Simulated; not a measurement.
# Gap against volume in random wurtzite alloy of AlN and GaN (72 atoms)

The cell holds 72 atoms: 27 Ga, 36 N and 9 Al. Cell: a = 9.608 Å, b = 9.609 Å, c = 10.339 Å, α = 90.0°, β = 90.0°, γ = 120.0°. It derives from AlN (wurtzite) and GaN, repeated 3×3×2. The starting structure: Wurtzite AlN, 3 x 3 x 2 conventional cells, 27 of 36 Al sites given to Ga at random (x = 0.750), lattice by Vegard's rule (a = 3.17 Å, c = 5.134 Å); not relaxed, displaced by a Gaussian of 0.02 Å.

Calculated with an electronic-structure code: Kohn-Sham DFT, PBE, PAW (set soft_2), plane waves; cutoff 420 eV, Γ point, gaussian smearing of 0.05 eV. The relaxed cell was scaled evenly and the atoms were relaxed at each volume. The gap is that between the highest filled and the lowest empty Kohn-Sham level on the run's k-points.

| volume (Å³/atom) | gap (eV) |
| --- | --- |
| 10.333 | 2.958 |
| 10.792 | 2.653 |
| 11.137 | ? |
| 11.481 | 2.215 |
| 11.826 | 2.007 |
| 12.170 | 1.808 |

**Question.** Fit a straight line in ln V to the rows given and interpolate to the withheld row.

Worked fit:

A volume deformation potential makes the spacing linear in u = ln(V/V0), with V0 = 11.481 Å³ the relaxed volume; v is the spacing.

| u = ln(V/V0) | v (eV) |
| --- | --- |
| -0.105359 | 2.9576 |
| -0.0618761 | 2.6527 |
| 0 | 2.2148 |
| 0.0295592 | 2.0067 |
| 0.0582690 | 1.8079 |

With n = 5: mean u = -0.0158815, mean v = 2.32794, Σ(u − ū)² = 0.017937, Σ(u − ū)(v − v̄) = -0.12623. Slope b = -0.12623 / 0.017937 = -7.0375; intercept a = v̄ − b ū = 2.2162.

At the withheld volume u = -0.03046, and v = a + b u.

Prediction at 11.137: 2.431 eV. The run gave 2.430 eV, so the fit is high by 6.3e-4 eV (0.026 % of the value).

The slope, -7.04 eV, says that the spacing narrows on expansion. Among the rows given, the largest miss of the fit is at 12.170, by 0.0018 eV (0.16 % of the range of the table).

Limits: The table spans 16 % in volume, wide for a linear law. Semilocal functionals tend to put gaps under measured ones. Only the Γ point is sampled. The mesh needn't hold the band edges.

Wall times in the study that this comes from, which may hold more runs than are used here (PBE, AlGa3N4, 72 atoms, k-mesh 1×1×1, cutoff 420 eV), all on 4 threads of Arm Neoverse V1, shared host:

| run | runs | wall time |
| --- | --- | --- |
| SCF and DOS | 1 | 14 s |
| relaxation of atoms | 5 | 18 to 27 s each |

[Hosts, paths, dates, database ids (printed as entryN), source tags and the programs' standing remarks are cut or masked in the printed files.]
